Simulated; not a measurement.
```xyz
5
Lattice="2.923 0.000 0.000 -1.461 2.531 0.000 0.000 0.000 24.600" Properties=species:S:1:pos:R:3 subject="W2NCl2 MXene monolayer in a perpendicular field" method="plane-wave DFT, PBE-D3(BJ), built-in PAW (and 1 further level or step)" program="unnamed code" settings_of_one_run="cutoff 420 eV, 18×18×1 k-mesh, smearing width 0.02585 eV, 1 layers, stack W2NCl2 MXene monolayer" cost="4 runs, 3.8 min in all on 2 threads of Arm Neoverse V1, shared host (the runs of this entry)" notes="The program’s warnings: xc potential rough in thin density. The first relaxation ran with spin and lost its moment, and the later runs have none; other magnetic states were not tried. Spin-orbit coupling is left out, which matters for the bands of elements this heavy. The MXene’s terminations sit over the metal atoms of its far layer; the site over carbon or nitrogen, which some compounds prefer, was not run." gap_without_field="none" work_function_upper_face="3.90 eV" equivalent_conductor_thickness_atoms_held="8.49 Å"
Cl    0.000    1.687    9.000
W     1.461    0.844   10.870
N     0.000    0.000   12.300
W     0.000    1.687   13.730
Cl    1.461    0.844   15.600
```

[Logs are printed without paths, hosts, clocks, repeated set-up lines and the standing remarks that a program may print on its own settings, such as how far it seeks lower states.]

[Hosts, paths, dates, database ids (printed as entryN), source tags and the programs' standing remarks are cut or masked in the printed files.]

[Maps of the electrostatic potential energy from the program leave out the sawtooth potential of an applied field or a dipole correction, so their vacuum need not be flat; planar profiles and work functions include it.]
